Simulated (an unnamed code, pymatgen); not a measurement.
# An unknown phase: cell and symmetry from its lines

A single-phase powder gives the lines below with neutrons of λ = 1 Å (absorption by B left out). It contains Nb, N and B. Its calculated density is 7.60 g/cm³.

Calculated pattern (pymatgen): kinematic powder neutron diffraction, constant wavelength, bound coherent scattering lengths of natural elements, Lorentz factor 1/(sin² θ cos θ), nuclear scattering alone, isotropic B of 0.64 Å² (Nb), 1.23 Å² (N) and 0.95 Å² (B). In this Laue class inequivalent planes fall at the same angle; a line is named by one strong member, which may differ between radiations. Listed are lines of intensity 2 or more between 2° and 75°.

```tsv
2θ (°)	I
10.932	2.7
21.228	3.1
25.591	100.0
27.901	2.5
36.379	47.2
36.631	46.8
44.795	9.9
45.219	29.4
52.583	20.9
59.194	31.6
59.543	31.6
65.294	12.4
65.789	24.9
65.953	12.5
```

**Task.** Index the lines, give the cell and say what the absences tell of the space group.

The lines index on hexagonal axes, where 1/d² = 4(h² + hk + k²)/(3a²) + l²/c². Least squares over the listed lines gives 4/(3a²) = 0.131670 and 1/c² = 0.004033 Å⁻².

```
2θ (°)  1/d² obs     hkl  1/d² calc
10.932   0.03629     003    0.03630
21.228   0.13571     101    0.13570
25.591   0.19620     104    0.19620
27.901   0.23249     015    0.23249
36.379   0.38978     018    0.38977
36.631   0.39501     110    0.39501
44.795   0.58074  0 0 12    0.58073
45.219   0.59120     024    0.59121
52.583   0.78478     208    0.78478
59.194   0.97573  1 1 12    0.97574
59.543   0.98622     214    0.98622
65.294   1.16408  1 0 16    1.16408
65.789   1.17980     128    1.17979
65.953   1.18503     300    1.18503
```

Cell: a = 3.1822 Å, c = 15.7469 Å; volume 138.1 Å³.

All indices obey -h+k+l=3n, so the lattice is rhombohedrally centred (R). The space group sets no further condition on zones or rows. Absences alone leave R3, R-3, R32, R3m and R-3m; intensities must choose among them.

The cell's mass is ρV/1.6605 = 632 u, which 3 × Nb2BN (210.63 u each) matches.

The pattern was computed from this structure, Nb2BN, R-3m (no. 166):

```
site  atom    x    y       z
  6c    Nb  1/3  2/3  0.9190
  3b     N  2/3  1/3     5/6
  3a     B    0    0       0
```

A made-up structure: cell and coordinates come from a r2SCAN relaxation of a made-up starting structure.

What the underlying runs cost (Nb2BN), all on 4 threads of Arm Neoverse V2, shared host:

| program | run | level | atoms | k-mesh | cutoff | wall time |
| --- | --- | --- | --- | --- | --- | --- |
| pymatgen | neutron powder pattern | – | – | – | – | 1.2 s |
| unnamed code | cell relaxation | r2SCAN | 4 | 10×10×10 | 500 eV | 24 s |

[Logs are printed without paths, hosts, clocks, repeated set-up lines and the standing remarks that a program may print on its own settings, such as how far it seeks lower states.]

[A formula made up here can match a known compound.]
